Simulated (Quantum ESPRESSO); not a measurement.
# Li3SI (invented, antiperovskite type): band edges, effective masses and transport

How do electrons and holes move in Li3SI (invented, antiperovskite type)? Find the band edges, their curvature and the transport coefficients against doping.

Main program and level: Quantum ESPRESSO 7.5; DFT LDA, scalar-relativistic, plane waves, PseudoDojo norm-conserving pseudopotentials.

## 1. Set-up

It takes space group Pm-3m (No. 221, cubic). The conventional cell has a = 5.200 Å, b = 5.200 Å, c = 5.200 Å, α = 90.00°, β = 90.00°, γ = 90.00°. Nearest to I lie 12 Li at 3.68 Å. Nearest to S lie 6 Li at 2.60 Å. Li has 2 S at 2.60 Å nearest. Farther neighbours and most contacts between anions are not listed.

## 2. A first look on a coarse mesh

A cheap first run: it tells metal from semiconductor and sets the mesh and the occupations of what follows.

The input, probe.in:

```
&CONTROL
  calculation = 'scf'
  prefix      = 'x'
  outdir      = './tmp'
  pseudo_dir  = './pseudo'
  tprnfor     = .true.
  tstress     = .true.
  verbosity   = 'high'
/
&SYSTEM
  ibrav       = 0
  nat         = 5
  ntyp        = 3
  ecutwfc     = 74.0
  occupations = 'smearing'
  smearing    = 'gaussian'
  degauss     = 0.01
/
&ELECTRONS
  conv_thr         = 1.0d-07
  mixing_beta      = 0.7
  electron_maxstep = 100
/
ATOMIC_SPECIES
 I     126.9045  I.upf
 S      32.0600  S.upf
 Li      6.9400  Li.upf
CELL_PARAMETERS angstrom
     5.200000000    0.000000000    0.000000000
     0.000000000    5.200000000    0.000000000
     0.000000000    0.000000000    5.200000000
ATOMIC_POSITIONS crystal
 I      0.000000000   0.000000000   0.000000000
 S      0.500000000   0.500000000   0.500000000
 Li     0.500000000   0.500000000   0.000000000
 Li     0.500000000   0.000000000   0.500000000
 Li     0.000000000   0.500000000   0.500000000
K_POINTS automatic
 4 4 4 0 0 0
```

Run with:

```bash
$ OMP_NUM_THREADS=1 mpirun -n 4 pw.x -nk 4 -in probe.in > probe.out
```

What it wrote:

```text
Program PWSCF v.7.5

     This program is part of the open-source Quantum ESPRESSO suite
     for quantum simulation of materials; please cite
         "P. Giannozzi et al., J. Phys.:Condens. Matter 21 395502 (2009);
         "P. Giannozzi et al., J. Phys.:Condens. Matter 29 465901 (2017);
         "P. Giannozzi et al., J. Chem. Phys. 152 154105 (2020);
     in publications or presentations arising from this work. More details at

     Message from routine setup:
     using ibrav=0 with symmetry is DISCOURAGED, use correct ibrav instead

     G-vector sticks info
     --------------------
     sticks:   dense  smooth     PW     G-vecs:    dense   smooth      PW
     Sum        2253    2253    657                81313    81313   12293

     Using Slab Decomposition

     bravais-lattice index     =            0
     lattice parameter (alat)  =       9.8266  a.u.
     unit-cell volume          =     948.8698 (a.u.)^3
     number of atoms/cell      =            5
     number of atomic types    =            3
     number of electrons       =        22.00
     number of Kohn-Sham states=           15
     kinetic-energy cutoff     =      74.0000  Ry
     charge density cutoff     =     296.0000  Ry
     scf convergence threshold =      1.0E-07
     mixing beta               =       0.7000
     number of iterations used =            8  plain     mixing
     Exchange-correlation= SLA  PW   NOGX NOGC
                           (   1   4   0   0   0   0   0)

     celldm(1)=   9.826576  celldm(2)=   0.000000  celldm(3)=   0.000000
     celldm(4)=   0.000000  celldm(5)=   0.000000  celldm(6)=   0.000000

     crystal axes: (cart. coord. in units of alat)
               a(1) = (   1.000000   0.000000   0.000000 )
               a(2) = (   0.000000   1.000000   0.000000 )
               a(3) = (   0.000000   0.000000   1.000000 )

     reciprocal axes: (cart. coord. in units 2 pi/alat)
               b(1) = (  1.000000  0.000000  0.000000 )
               b(2) = (  0.000000  1.000000  0.000000 )
               b(3) = (  0.000000  0.000000  1.000000 )

     PseudoPot. # 1 for I  read from file:
     ./pseudo/I.upf
     Pseudo is Norm-conserving + core correction, Zval =  7.0
     Using radial grid of 1182 points,  6 beta functions with:
                l(1) =   0
                l(2) =   0
                l(3) =   1
                l(4) =   1
                l(5) =   2
                l(6) =   2

     PseudoPot. # 2 for S  read from file:
     ./pseudo/S.upf
     Pseudo is Norm-conserving + core correction, Zval =  6.0
     Using radial grid of 1132 points,  6 beta functions with:
                l(1) =   0
                l(2) =   0
                l(3) =   1
                l(4) =   1
                l(5) =   2
                l(6) =   2

     PseudoPot. # 3 for Li read from file:
     ./pseudo/Li.upf
     Pseudo is Norm-conserving, Zval =  3.0
     Using radial grid of 1944 points,  4 beta functions with:
                l(1) =   0
                l(2) =   0
                l(3) =   1
                l(4) =   1

     atomic species   valence    mass     pseudopotential
     I                 7.00   126.90450     I ( 1.00)
     S                 6.00    32.06000     S ( 1.00)
     Li                3.00     6.94000     Li( 1.00)

     48 Sym. Ops., with inversion, found

                                    s                        frac. trans.

      isym =  1     identity

 cryst.   s( 1) = (     1          0          0      )
                  (     0          1          0      )
                  (     0          0          1      )

 cart.    s( 1) = (  1.0000000  0.0000000  0.0000000 )
                  (  0.0000000  1.0000000  0.0000000 )
                  (  0.0000000  0.0000000  1.0000000 )

      isym =  2     180 deg rotation - cart. axis [0,0,1]

 cryst.   s( 2) = (    -1          0          0      )
                  (     0         -1          0      )
                  (     0          0          1      )

 cart.    s( 2) = ( -1.0000000  0.0000000  0.0000000 )
                  (  0.0000000 -1.0000000  0.0000000 )
                  (  0.0000000  0.0000000  1.0000000 )

      isym =  3     180 deg rotation - cart. axis [0,1,0]

 cryst.   s( 3) = (    -1          0          0      )
                  (     0          1          0      )
                  (     0          0         -1      )

 cart.    s( 3) = ( -1.0000000  0.0000000  0.0000000 )
                  (  0.0000000  1.0000000  0.0000000 )
                  (  0.0000000  0.0000000 -1.0000000 )

      isym =  4     180 deg rotation - cart. axis [1,0,0]

 cryst.   s( 4) = (     1          0          0      )
                  (     0         -1          0      )
                  (     0          0         -1      )

 cart.    s( 4) = (  1.0000000  0.0000000  0.0000000 )
                  (  0.0000000 -1.0000000  0.0000000 )
                  (  0.0000000  0.0000000 -1.0000000 )

      isym =  5     180 deg rotation - cart. axis [1,1,0]

 cryst.   s( 5) = (     0          1          0      )
[...]
cart.    s( 5) = (  0.0000000  1.0000000  0.0000000 )
[...]
isym =  6     180 deg rotation - cart. axis [1,-1,0]

 cryst.   s( 6) = (     0         -1          0      )
[...]
cart.    s( 6) = (  0.0000000 -1.0000000  0.0000000 )
[...]
isym =  7      90 deg rotation - cart. axis [0,0,-1]

 cryst.   s( 7) = (     0         -1          0      )
[...]
cart.    s( 7) = (  0.0000000  1.0000000  0.0000000 )
[...]
isym =  8      90 deg rotation - cart. axis [0,0,1]

 cryst.   s( 8) = (     0          1          0      )
[...]
cart.    s( 8) = (  0.0000000 -1.0000000  0.0000000 )
[...]
isym =  9     180 deg rotation - cart. axis [1,0,1]

 cryst.   s( 9) = (     0          0          1      )
[...]
cart.    s( 9) = (  0.0000000  0.0000000  1.0000000 )
[...]
isym = 10     180 deg rotation - cart. axis [-1,0,1]

 cryst.   s(10) = (     0          0         -1      )
[...]
cart.    s(10) = (  0.0000000  0.0000000 -1.0000000 )
[...]
isym = 11      90 deg rotation - cart. axis [0,1,0]

 cryst.   s(11) = (     0          0         -1      )
[...]
cart.    s(11) = (  0.0000000  0.0000000  1.0000000 )
[...]
isym = 12      90 deg rotation - cart. axis [0,-1,0]

 cryst.   s(12) = (     0          0          1      )
[...]
-0.5881  -0.2503   0.0897   3.9540   5.2109   5.8995   6.1972

     occupation numbers
     1.0000   1.0000   1.0000   1.0000   1.0000   1.0000   1.0000   1.0000
     1.0000   1.0000   1.0000   0.0000   0.0000   0.0000   0.0000

          k = 0.0000 0.2500-0.5000 ( 10182 PWs)   bands (ev):

   -44.0839 -44.0834 -44.0829 -10.7703  -9.7273  -1.5942  -1.4386  -0.5580
    -0.5295  -0.1487  -0.0780   4.1601   4.9991   6.0191   6.6937

     occupation numbers
     1.0000   1.0000   1.0000   1.0000   1.0000   1.0000   1.0000   1.0000
     1.0000   1.0000   1.0000   0.0000   0.0000   0.0000   0.0000

          k = 0.0000-0.5000-0.5000 ( 10192 PWs)   bands (ev):

   -44.0834 -44.0834 -44.0834 -10.7544  -9.7304  -1.7697  -1.7697  -0.4974
    -0.4769   0.1813   0.1813   3.6144   4.4900   5.4838   7.2945

     occupation numbers
     1.0000   1.0000   1.0000   1.0000   1.0000   1.0000   1.0000   1.0000
     1.0000   1.0000   1.0000   0.0000   0.0000   0.0000   0.0000

          k = 0.2500 0.2500 0.2500 ( 10201 PWs)   bands (ev):

   -44.0841 -44.0831 -44.0831 -10.7739  -9.7215  -1.3213  -1.3213  -1.2543
    -0.2316  -0.1607  -0.1607   4.5457   5.2945   5.5892   5.5893

     occupation numbers
     1.0000   1.0000   1.0000   1.0000   1.0000   1.0000   1.0000   1.0000
     1.0000   1.0000   1.0000   0.0000   0.0000   0.0000   0.0000

          k = 0.2500 0.2500-0.5000 ( 10220 PWs)   bands (ev):

   -44.0838 -44.0834 -44.0831 -10.7547  -9.7313  -1.5804  -1.4100  -0.9581
    -0.5883  -0.0895   0.0036   4.5558   4.9545   5.4917   6.1372

     occupation numbers
     1.0000   1.0000   1.0000   1.0000   1.0000   1.0000   1.0000   1.0000
     1.0000   1.0000   1.0000   0.0000   0.0000   0.0000   0.0000

          k = 0.2500-0.5000-0.5000 ( 10188 PWs)   bands (ev):

   -44.0834 -44.0834 -44.0834 -10.7390  -9.7352  -1.5784  -1.5784  -0.9178
    -0.5409  -0.1427  -0.1427   4.6410   5.1364   5.5663   5.5663

     occupation numbers
     1.0000   1.0000   1.0000   1.0000   1.0000   1.0000   1.0000   1.0000
     1.0000   1.0000   1.0000   0.0000   0.0000   0.0000   0.0000

          k =-0.5000-0.5000-0.5000 ( 10144 PWs)   bands (ev):

   -44.0834 -44.0834 -44.0834 -10.7233  -9.7401  -1.2474  -1.2474  -1.2474
    -0.5996  -0.5996  -0.5996   5.8672   5.8672   5.8672   6.4224

     occupation numbers
     1.0000   1.0000   1.0000   1.0000   1.0000   1.0000   1.0000   1.0000
     1.0000   1.0000   1.0000   0.0000   0.0000   0.0000   0.0000

     the Fermi energy is     1.0212 ev

!    total energy              =     -91.23682709 Ry
     estimated scf accuracy    <          6.0E-10 Ry
     smearing contrib. (-TS)   =      -0.00000000 Ry
     internal energy E=F+TS    =     -91.23682709 Ry

     The total energy is F=E-TS. E is the sum of the following terms:
     one-electron contribution =     -34.99411445 Ry
     hartree contribution      =      18.34132385 Ry
     xc contribution           =     -23.66553634 Ry
     ewald contribution        =     -50.91850015 Ry

     convergence has been achieved in   8 iterations

     Forces acting on atoms (cartesian axes, Ry/au):

     atom    1 type  1   force =     0.00000000    0.00000000    0.00000000
     atom    2 type  2   force =     0.00000000    0.00000000    0.00000000
     atom    3 type  3   force =     0.00000000    0.00000000    0.00000000
     atom    4 type  3   force =     0.00000000    0.00000000    0.00000000
     atom    5 type  3   force =     0.00000000    0.00000000    0.00000000
     The non-local contrib.  to forces
     atom    1 type  1   force =     0.00000000    0.00000000    0.00000000
     atom    2 type  2   force =     0.00000000    0.00000000    0.00000000
     atom    3 type  3   force =     0.00000000    0.00000000    0.00000000
     atom    4 type  3   force =     0.00000000    0.00000000    0.00000000
     atom    5 type  3   force =     0.00000000    0.00000000    0.00000000
     The ionic contribution  to forces
     atom    1 type  1   force =    -0.00000000   -0.00000000   -0.00000000
     atom    2 type  2   force =     0.00000000    0.00000000    0.00000000
     atom    3 type  3   force =     0.00000000    0.00000000   -0.00000000
     atom    4 type  3   force =     0.00000000   -0.00000000    0.00000000
     atom    5 type  3   force =    -0.00000000    0.00000000    0.00000000
     The local contribution  to forces
     atom    1 type  1   force =     0.00000000    0.00000000    0.00000000
[...]
The core correction contribution to forces
[...]
The Hubbard contrib.    to forces
[...]
atom    3 type  3   force =     0.00000000    0.00000000    0.00000000
     atom    4 type  3   force =     0.00000000    0.00000000    0.00000000
     atom    5 type  3   force =     0.00000000    0.00000000    0.00000000
     The SCF correction term to forces
     atom    1 type  1   force =    -0.00000000   -0.00000000   -0.00000000
     atom    2 type  2   force =    -0.00000000    0.00000000    0.00000000
     atom    3 type  3   force =    -0.00000000    0.00000000   -0.00000000
     atom    4 type  3   force =    -0.00000000    0.00000000    0.00000000
     atom    5 type  3   force =    -0.00000000    0.00000000   -0.00000000

     Total force =     0.000000     Total SCF correction =     0.000000

     Computing stress (Cartesian axis) and pressure

          total   stress  (Ry/bohr**3)                   (kbar)     P=      -55.42
  -0.00037672   0.00000000   0.00000000          -55.42        0.00        0.00
   0.00000000  -0.00037672   0.00000000            0.00      -55.42        0.00
   0.00000000   0.00000000  -0.00037672            0.00        0.00      -55.42

     kinetic stress (kbar)   4578.03      0.00      0.00
                                0.00   4578.03      0.00
                                0.00      0.00   4578.03

     local   stress (kbar)  -1266.73     -0.00     -0.00
                               -0.00  -1266.73     -0.00
                               -0.00     -0.00  -1266.73

     nonloc. stress (kbar)   -655.56      0.00      0.00
                                0.00   -655.56      0.00
                                0.00      0.00   -655.56

     hartree stress (kbar)    947.83      0.00      0.00
                                0.00    947.83      0.00
                                0.00      0.00    947.83

     exc-cor stress (kbar)   -174.56      0.00      0.00
                                0.00   -174.56      0.00
                                0.00      0.00   -174.56

     corecor stress (kbar)   -853.09      0.00      0.00
                                0.00   -853.09      0.00
                                0.00      0.00   -853.09

     ewald   stress (kbar)  -2631.33      0.00      0.00
                                0.00  -2631.33      0.00
                                0.00      0.00  -2631.33

     hubbard stress (kbar)      0.00      0.00      0.00
                                0.00      0.00      0.00
                                0.00      0.00      0.00

     DFT-D   stress (kbar)      0.00      0.00      0.00
[...]
XDM     stress (kbar)      0.00      0.00      0.00
[...]
dft-nl  stress (kbar)      0.00      0.00      0.00
                                0.00      0.00      0.00
                                0.00      0.00      0.00

     TS-vdW  stress (kbar)      0.00      0.00      0.00
                                0.00      0.00      0.00
                                0.00      0.00      0.00

     MDB     stress (kbar)      0.00      0.00      0.00
                                0.00      0.00      0.00
                                0.00      0.00      0.00

     3D-RISM stress (kbar)      0.00      0.00      0.00
                                0.00      0.00      0.00
                                0.00      0.00      0.00

     Writing all to output data dir ./tmp/x.save/ :
     XML data file, charge density, pseudopotentials, collected wavefunctions

   JOB DONE.
```

Run time: 6.6 s. Hardware: 4 MPI ranks of Arm Neoverse V2, shared host; peak memory 0.12 GiB; 26 s of CPU time.

A gap read on the k-mesh alone can miss the band edges.

Numbers from this step:

| Property | Result |
| --- | --- |
| free energy | -1241.3403 eV |
| energy per atom | -248.2681 eV |
| volume per atom | 28.12 Å³ |
| pressure | -5.542 GPa |
| gap on the ground-state mesh | 2.677 eV |

The cell starts stretched (-5.5 GPa), and the mesh shows a gap of 2.68 eV.

[end of part 1 of 6]

[Launcher and loader lines and one remark on files are left out of these logs.]

[Logs are printed without paths, hosts, clocks, repeated set-up lines and the standing remarks that a program may print on its own settings, such as how far it seeks lower states.]

[Hosts, paths, dates, database ids (printed as entryN), source tags and the programs' standing remarks are cut or masked in the printed files.]
